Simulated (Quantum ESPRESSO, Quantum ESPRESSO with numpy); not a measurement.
# GaN: band edges, effective masses and transport, part 5 of 5

How do electrons and holes move in GaN? Find the band edges, their curvature and the transport coefficients against doping.

Quantum ESPRESSO 7.5; DFT PBEsol, scalar-relativistic, plane waves, GBRV ultrasoft pseudopotentials.

So far, gap on the ground-state mesh (eV): step 2 (a first look on a coarse mesh) 1.71; step 3 (relaxing the structure) 1.73. The relaxed cell has a = 4.496 Å (conventional setting).

**7. Effective masses**

The curvature is taken from levels at small steps around each extremum, in 13 directions and at two step lengths.

File bands.in:

```
&CONTROL
  verbosity = 'high'
  calculation = 'bands'
  prefix      = 'x'
  outdir      = './tmp'
  pseudo_dir  = './pseudo'
/
&SYSTEM
  nbnd = 20
  ibrav       = 0
  nat         = 2
  ntyp        = 2
  ecutwfc     = 45.0
  ecutrho     = 270.0
  occupations = 'fixed'
/
&ELECTRONS
  diago_full_acc = .true.
  diago_thr_init = 1.0d-9
  conv_thr         = 1.0d-12
  mixing_beta      = 0.7
  electron_maxstep = 100
/
ATOMIC_SPECIES
 Ga     69.7230  Ga.upf
 N      14.0070  N.upf
CELL_PARAMETERS angstrom
     0.000000000    2.247900438    2.247900438
     2.247900438    0.000000000    2.247900438
     2.247900438    2.247900438    0.000000000
ATOMIC_POSITIONS crystal
 Ga     0.000000000   0.000000000   0.000000000
 N      0.250000000   0.250000000   0.250000000
K_POINTS crystal
 106
   0.000000000  0.000000000  0.000000000 1
   0.000000000  0.002862116  0.002862116 1
   0.002862116  0.000000000  0.002862116 1
   0.002862116  0.002862116  0.000000000 1
   0.002023821  0.002023821  0.004047643 1
  -0.002023821  0.002023821  0.000000000 1
   0.002023821  0.004047643  0.002023821 1
  -0.002023821  0.000000000  0.002023821 1
      [... 98 more points cut here ...]
```

Command:

```console
> OMP_NUM_THREADS=1 mpirun -n 8 pw.x -nk 8 -in bands.in > bands.out
```

Output:

```text
[banner, memory and clock lines left out]
Program PWSCF v.7.5

     Atomic positions and unit cell read from directory:
     ./tmp/x.save/

     Message from routine setup:
     using ibrav=0 with symmetry is DISCOURAGED, use correct ibrav instead

     G-vector sticks info

     bravais-lattice index     =            0
     lattice parameter (alat)  =       6.0075  a.u.
     unit-cell volume          =     153.3055 (a.u.)^3
     number of atoms/cell      =            2
     number of atomic types    =            2
     number of electrons       =        24.00
     number of Kohn-Sham states=           20
     kinetic-energy cutoff     =      45.0000  Ry
     charge density cutoff     =     270.0000  Ry
     Exchange-correlation= SLA  PW   PSX  PSC
                           (   1   4  10   8   0   0   0)

     celldm(1)=   6.007461  celldm(2)=   0.000000  celldm(3)=   0.000000
     celldm(4)=   0.000000  celldm(5)=   0.000000  celldm(6)=   0.000000

     crystal axes: (cart. coord. in units of alat)
               a(1) = (   0.000000   0.707107   0.707107 )
               a(2) = (   0.707107   0.000000   0.707107 )
               a(3) = (   0.707107   0.707107   0.000000 )

     reciprocal axes: (cart. coord. in units 2 pi/alat)
               b(1) = ( -0.707107  0.707107  0.707107 )
               b(2) = (  0.707107 -0.707107  0.707107 )
               b(3) = (  0.707107  0.707107 -0.707107 )

     PseudoPot. # 1 for Ga read from file:
     ./pseudo/Ga.upf
     Pseudo is Ultrasoft + core correction, Zval = 19.0
     Using radial grid of  871 points,  6 beta functions with:
                l(1) =   0
                l(2) =   0
                l(3) =   1
                l(4) =   1
                l(5) =   2
                l(6) =   2
     Q(r) pseudized with  8 coefficients,  rinner =    1.250   1.250   1.250
                                                       1.250   1.250

     PseudoPot. # 2 for N  read from file:
     ./pseudo/N.upf
     Pseudo is Ultrasoft + core correction, Zval =  5.0
     Using radial grid of  729 points,  4 beta functions with:
                l(1) =   0
                l(2) =   0
                l(3) =   1
                l(4) =   1
     Q(r) pseudized with  8 coefficients,  rinner =    0.900   0.900   0.900

     atomic species   valence    mass     pseudopotential
     Ga               19.00    69.72300     Ga( 1.00)
     N                 5.00    14.00700     N ( 1.00)

     24 Sym. Ops. (no inversion) found

   Cartesian axes

     site n.     atom                  positions (alat units)
         1        Ga     tau(   1) = (   0.0000000   0.0000000   0.0000000  )
         2        N      tau(   2) = (   0.3535534   0.3535534   0.3535534  )

   Crystallographic axes

     site n.     atom                  positions (cryst. coord.)
         1        Ga     tau(   1) = (  0.0000000  0.0000000  0.0000000  )
         2        N      tau(   2) = (  0.2500000  0.2500000  0.2500000  )

     number of k points=   106
                       cart. coord. in units 2pi/alat
        k(    1) = (   0.0000000   0.0000000   0.0000000), wk =   0.0188679
        k(    2) = (   0.0040476  -0.0000000   0.0000000), wk =   0.0188679
        k(    3) = (  -0.0000000   0.0040476   0.0000000), wk =   0.0188679
        k(    4) = (   0.0000000  -0.0000000   0.0040476), wk =   0.0188679
        k(    5) = (   0.0028621   0.0028621  -0.0000000), wk =   0.0188679
        k(    6) = (   0.0028621  -0.0028621  -0.0000000), wk =   0.0188679
        [...]

                       cryst. coord.
        k(    1) = (   0.0000000   0.0000000   0.0000000), wk =   0.0188679
        k(    2) = (  -0.0000000   0.0028621   0.0028621), wk =   0.0188679
        k(    3) = (   0.0028621  -0.0000000   0.0028621), wk =   0.0188679
        k(    4) = (   0.0028621   0.0028621  -0.0000000), wk =   0.0188679
        k(    5) = (   0.0020238   0.0020238   0.0040476), wk =   0.0188679
        k(    6) = (  -0.0020238   0.0020238  -0.0000000), wk =   0.0188679
        [...]

     Dense  grid:    11575 G-vectors     FFT dimensions: (  32,  32,  32)

     Smooth grid:     6231 G-vectors     FFT dimensions: (  25,  25,  25)

     Dynamical RAM for                 wfc:       0.24 MB

     Dynamical RAM for     wfc (w. buffer):       0.24 MB

     Dynamical RAM for           str. fact:       0.35 MB

     Dynamical RAM for           local pot:       0.00 MB

     Dynamical RAM for          nlocal pot:       0.31 MB

     Dynamical RAM for                qrad:       2.64 MB

     Dynamical RAM for          rho,v,vnew:       1.28 MB

     Dynamical RAM for           G-vectors:       0.71 MB

     Dynamical RAM for          h,s,v(r/c):       0.07 MB

     Dynamical RAM for          <psi|beta>:       0.01 MB

     Dynamical RAM for                 psi:       0.48 MB

     Dynamical RAM for                hpsi:       0.48 MB

     Dynamical RAM for                spsi:       0.48 MB

     Dynamical RAM for      wfcinit/wfcrot:       0.49 MB

     Dynamical RAM for           addusdens:       4.28 MB

     Check: negative core charge=   -0.000001

     The potential is recalculated from file :
     ./tmp/x.save/charge-density

     Starting wfcs are   16 randomized atomic wfcs +    4 random wfcs

     Band Structure Calculation
     Davidson diagonalization with overlap

     Computing kpt #:     1  of    14 on this pool

     Computing kpt #:     2  of    14 on this pool

     Computing kpt #:     3  of    14 on this pool

     Computing kpt #:     4  of    14 on this pool

     Computing kpt #:     5  of    14 on this pool

     Computing kpt #:     6  of    14 on this pool

     Computing kpt #:     7  of    14 on this pool

     Computing kpt #:     8  of    14 on this pool

     Computing kpt #:     9  of    14 on this pool

     Computing kpt #:    10  of    14 on this pool

     Computing kpt #:    11  of    14 on this pool

     Computing kpt #:    12  of    14 on this pool

     Computing kpt #:    13  of    14 on this pool

     Computing kpt #:    14  of    14 on this pool

     ethr =  1.00E-09,  avg # of iterations = 23.3

     End of band structure calculation

          k = 0.0000 0.0000 0.0000 (   749 PWs)   bands (ev):

   -81.6765 -81.6765 -81.6765  -5.1748  -2.6008  -2.6008  -2.6008  -2.2661
    -2.2661  10.8184  10.8184  10.8184  12.5506  21.0766  21.0766  21.0766
    28.2956  29.5047  29.5047  29.5047

          k = 0.0040-0.0000 0.0000 (   749 PWs)   bands (ev):

   -81.6765 -81.6765 -81.6765  -5.1747  -2.6007  -2.6007  -2.6007  -2.2661
    -2.2661  10.8169  10.8181  10.8181  12.5521  21.0758  21.0769  21.0769
    28.2964  29.4938  29.5052  29.5052

          k =-0.0000 0.0040 0.0000 (   749 PWs)   bands (ev):

   -81.6765 -81.6765 -81.6765  -5.1747  -2.6007  -2.6007  -2.6007  -2.2661
    -2.2661  10.8169  10.8181  10.8181  12.5521  21.0758  21.0769  21.0769
    28.2964  29.4938  29.5052  29.5052

          k = 0.0000-0.0000 0.0040 (   749 PWs)   bands (ev):

   -81.6765 -81.6765 -81.6765  -5.1747  -2.6007  -2.6007  -2.6007  -2.2661
    -2.2661  10.8169  10.8181  10.8181  12.5521  21.0758  21.0769  21.0769
    28.2964  29.4938  29.5052  29.5052

     [... levels at further points cut ...]
          k = 0.0088-0.0088-0.0088 (   749 PWs)   bands (ev):

   -81.6765 -81.6765 -81.6765  -5.1730  -2.6005  -2.6005  -2.6003  -2.2662
    -2.2662  10.7930  10.8166  10.8166  12.5721  21.0671  21.0795  21.0795
    28.3074  29.4460  29.4460  29.4925

     XML data file, pseudopotentials, collected wavefunctions
```

Wall time 3.8 s (8 MPI ranks of Arm Neoverse N1, shared host); peak memory 0.08 GiB; 29 s of CPU time.

This step gave:

* gap: 1.732 eV
* least direct gap at the extrema: 1.732 eV

Principal masses from central differences at 0.008 and 0.03 1/Å; none where several bands meet, where no mass tensor could be fitted or where the gap at the point is too small for a parabola; 0.04 and 0.08 1/Å away from Γ, extrapolated to zero step, since the plane-wave count jumps with k. Band extrema:

```csv
band,point,k1,k2,k3,valleys in the zone,degeneracy,E - E_VBM (eV),direct gap there (eV),m1 (m_e),m2 (m_e),m3 (m_e),DOS mass of one valley (m_e),conductivity mass (m_e),non-parabolicity (1/eV)
conduction,Γ,0,0,0,1,1,1.732,1.732,0.157,0.157,0.157,0.157,0.157,-
valence,Γ,0,0,0,1,3,0,1.732,-,-,-,-,-,-
```

Cartesian directions of the cell. Directional masses, by row:

```csv
band,point,branch from the edge,offset from the edge (eV),m along 100 (m_e),m along 010 (m_e),m along 001 (m_e),m along 110 (m_e),m along 101 (m_e),m along 011 (m_e),m along 111 (m_e)
conduction,Γ,1,0,0.157,0.157,0.157,0.157,0.157,0.157,0.157
valence,Γ,1,0,0.863,0.863,0.863,5.18,5.18,5.18,1.94
valence,Γ,2,0,0.863,0.863,0.863,0.863,0.863,0.863,1.94
valence,Γ,3,0,0.161,0.161,0.161,0.139,0.139,0.139,0.133
```

Band alignment, in eV, zero at the valence-band maximum:

```csv
,energy (eV)
conduction Γ,1.73
valence Γ,0.00
valence Γ,0.00
valence Γ,0.00
```

The refined gap is 1.732 eV, within a few meV of the value on the ground-state mesh. The valence top is threefold here, which spin–orbit coupling would split.

**8. Transport from the interpolated bands**

The bands are interpolated by star functions and summed on a fine mesh. With rigid bands and one relaxation time τ, the Seebeck coefficient is free of τ and the conductivities scale with it.

This step: DFT PBEsol, scalar-relativistic, plane waves, GBRV ultrasoft pseudopotentials (Quantum ESPRESSO with numpy post-processing).

Numbers from this step:

* hole density-of-states mass at 300 K: 2.7 m_e, all valleys
* electron density-of-states mass at 300 K: 0.167 m_e, all valleys; rough where light
* gap used: 1.732 eV

Rigid bands, constant relaxation time; rows that the mesh does not resolve are left out; x, y and z agree. Transport, by row:

```csv
T (K),"doping (cm^-3, + holes)",mu - E_VBM (eV),S x (uV/K),sigma/tau x (1/(Ω m s)),kappa_e/tau x (W/(m K s)),S² sigma/tau x (W/(m K² s)),"R_H, B along z (cm³/C)",Lorenz number (1e-8 V²/K²),conductivity mass (m_e),minority/majority carriers,mean S with tau ~ 1/DOS (uV/K)
300,-1.00e21,2.962,-10.7,6.26e19,4.58e14,7.14e9,-0.00615,2.44,0.45,2.00e-51,0.4
300,-3.00e20,2.434,-14.1,2.69e19,1.95e14,5.38e9,-0.0207,2.42,0.314,4.70e-42,-4.2
300,-1.00e20,2.127,-27.2,1.17e19,8.53e13,8.63e9,-0.0626,2.43,0.241,2.10e-36,-2.5
300,1.00e17,0.1813,842.5,3.02e15,1.65e10,2.14e9,70.1,1.82,0.935,1.50e-25,787.1
300,1.00e18,0.1217,644.1,3.02e16,1.65e11,1.25e10,7.01,1.82,0.934,1.50e-27,588.8
300,3.00e18,0.0931,549.6,9.05e16,4.95e11,2.73e10,2.33,1.82,0.934,1.70e-28,494.5
300,1.00e19,0.0615,446.2,3.02e17,1.65e12,6.02e10,0.698,1.82,0.932,1.50e-29,392
300,3.00e19,0.0317,352.5,9.11e17,4.97e12,1.13e11,0.23,1.82,0.928,1.60e-30,300.9
300,1.00e20,-0.0042,251.7,3.08e18,1.68e13,1.95e11,0.0671,1.82,0.915,1.20e-31,207.9
300,3.00e20,-0.0455,163.4,9.43e18,5.27e13,2.52e11,0.0212,1.86,0.896,7.90e-33,133.1
300,1.00e21,-0.1198,80.6,3.12e19,2.01e14,2.03e11,0.00598,2.15,0.902,1.30e-34,58.3
600,-3.00e20,2.428,-30.9,2.66e19,3.85e14,2.55e10,-0.0208,2.41,0.317,4.60e-21,-7.9
600,-1.00e20,2.119,-52.7,1.15e19,1.60e14,3.21e10,-0.0627,2.31,0.244,5.50e-18,-14.1
600,-3.00e19,1.912,-101.5,4.11e18,5.24e13,4.24e10,-0.21,2.12,0.205,9.90e-16,-47.9
600,-3.00e18,1.715,-263.5,4.54e17,5.08e12,3.16e10,-2.1,1.86,0.186,4.50e-13,-209.4
600,-1.00e18,1.652,-354.8,1.53e17,1.68e12,1.92e10,-6.29,1.83,0.185,4.60e-12,-300.7
600,-1.00e17,1.53,-551.6,1.53e16,1.67e11,4.66e9,-62.9,1.82,0.184,4.90e-10,-497.5
600,1.00e17,0.4209,922,3.08e15,3.21e10,2.62e9,62.4,1.74,0.915,4.90e-10,880.3
600,1.00e18,0.3018,723.6,3.08e16,3.21e11,1.61e10,6.24,1.74,0.915,4.90e-12,681.9
600,3.00e18,0.2449,628.9,9.24e16,9.62e11,3.65e10,2.08,1.74,0.915,5.40e-13,587.3
600,1.00e19,0.1823,525.3,3.08e17,3.21e12,8.49e10,0.623,1.74,0.915,4.90e-14,483.8
600,3.00e19,0.1245,430.9,9.24e17,9.66e12,1.72e11,0.207,1.74,0.915,5.30e-15,389.9
600,1.00e20,0.0588,328,3.08e18,3.26e13,3.32e11,0.0618,1.76,0.914,4.50e-16,288.4
600,3.00e20,-0.0076,235.9,9.25e18,1.00e14,5.15e11,0.0202,1.81,0.914,4.10e-17,199.2
600,1.00e21,-0.1029,142.7,3.04e19,3.61e14,6.19e11,0.00585,1.98,0.926,2.00e-18,109.9
900,-3.00e20,2.419,-46.4,2.64e19,5.61e14,5.67e10,-0.0209,2.36,0.321,6.20e-14,-11
900,-1.00e20,2.104,-78.6,1.12e19,2.24e14,6.94e10,-0.0632,2.22,0.251,1.10e-11,-27.6
900,-3.00e19,1.888,-141.6,3.93e18,7.11e13,7.89e10,-0.211,2.01,0.215,5.70e-10,-80.3
900,-1.00e19,1.758,-220,1.39e18,2.36e13,6.73e10,-0.633,1.89,0.203,9.20e-9,-156.6
900,-3.00e18,1.648,-317.2,4.27e17,7.05e12,4.29e10,-2.11,1.83,0.198,1.30e-7,-254.1
900,-1.00e18,1.558,-410,1.43e17,2.34e12,2.41e10,-6.33,1.82,0.197,1.20e-6,-346.9
900,-1.00e17,1.377,-607.4,1.44e16,2.36e11,5.30e9,-63.3,1.82,0.196,1.30e-4,-544.5
900,1.00e17,0.6805,969.7,3.03e15,5.74e10,2.85e9,59,2.11,0.931,1.30e-4,827
900,1.00e18,0.5019,772.6,3.02e16,4.84e11,1.81e10,5.92,1.78,0.932,1.30e-6,729.5
900,3.00e18,0.4166,678,9.08e16,1.45e12,4.17e10,1.97,1.78,0.932,1.40e-7,635.7
900,1.00e19,0.323,574.3,3.02e17,4.84e12,9.98e10,0.592,1.78,0.932,1.30e-8,532.2
900,3.00e19,0.237,479.8,9.07e17,1.45e13,2.09e11,0.197,1.78,0.932,1.40e-9,437.8
900,1.00e20,0.1408,376.7,3.02e18,4.87e13,4.29e11,0.0589,1.79,0.932,1.20e-10,335.2
900,3.00e20,0.0476,283.9,9.04e18,1.48e14,7.29e11,0.0195,1.82,0.935,1.20e-11,243.3
900,1.00e21,-0.0733,187.1,2.98e19,5.16e14,1.04e12,0.00568,1.93,0.946,7.60e-13,148.8
```

Mean of the diagonal. Seebeck coefficient against p-type doping:

```csv
p-type doping (cm^-3),300 K (μV/K),600 K (μV/K),900 K (μV/K)
1.0e17,842,922,970
1.0e18,644,724,773
3.0e18,550,629,678
1.0e19,446,525,574
3.0e19,352,431,480
1.0e20,252,328,377
3.0e20,163,236,284
1.0e21,80.6,143,187
```

Density of states against energy, zero at the valence-band maximum; read off at these points:

```csv
energy (eV),density of states (states/eV/cell)
-1.44,1.39
-1.40,1.40
-1.34,1.41
-1.20,1.37
-1.04,1.45
-1.00,1.38
-0.80,0.854
-0.60,0.668
-0.40,0.523
-0.20,0.331
0.00,0.016
0.20,0
0.40,0
0.60,0
0.80,0
1.00,0
1.20,0
1.40,0
1.60,0
1.80,0.004
2.00,0.008
2.20,0.014
2.40,0.0230
2.60,0.026
2.80,0.0360
3.00,0.044
3.20,0.061
```

Settings: bands on 18×18×18 points, 1247 star functions (5 a point), sums on 108×108×108; no shift of the gap.

The thermal density-of-states mass of electrons, 0.17 mₑ, agrees with 0.16 mₑ from the curvature and the valley count.

**9. What came out**

```json
{"gap": "1.732 eV, direct", "valence-band maximum": "Γ", "conduction-band minimum": "Γ", "electron masses (mₑ)": "0.157, 0.157, 0.157", "hole masses along [100], from the top branch down (mₑ)": "0.863, 0.863, 0.161", "hole masses along [111], from the top branch down (mₑ)": "1.94, 1.94, 0.133", "Seebeck coefficient at 300 K, p-type 1e19 cm⁻³ (x, y, z)": "446, 446, 446 µV/K"}
```

GaN has a direct gap of 1.73 eV at this level, from Γ to Γ, with conductivity masses of 0.16 mₑ (from the curvature) for electrons and 0.93 mₑ (thermal average) for holes. The conduction valley is nearly isotropic. The valence top is 3-fold degenerate, so holes have several branches whose masses depend on direction. Spin–orbit coupling, left out here, would split a branch off, which lowers the hole density of states and the p-type Seebeck coefficient. At 1e20 cm⁻³ and 300 K the power factor over τ is larger for holes, by a factor of 23; equal relaxation times are assumed, which favours heavy bands. In a two-band k·p picture mₑ/m* = 1 + E_P/E_g, which gives a Kane energy of 9 eV: the mass scales with the gap, so a level that opens the gap makes the electrons heavier. Between 1e17 and 1e18 cm⁻³ the Seebeck coefficient of holes falls by 198 µV/K, the (k/e) ln 10 = 198 µV/K a decade of a non-degenerate gas. Semilocal functionals usually give gaps that are too small, and light masses that are too light along with them. Spin–orbit coupling is left out, which can shift and split bands of the heavier elements.

[Launcher and loader lines and one remark on files are left out of these logs.]

[Logs are printed without paths, hosts, clocks, repeated set-up lines and the standing remarks that a program may print on its own settings, such as how far it seeks lower states.]

[Hosts, paths, dates, database ids (printed as entryN), source tags and the programs' standing remarks are cut or masked in the printed files.]
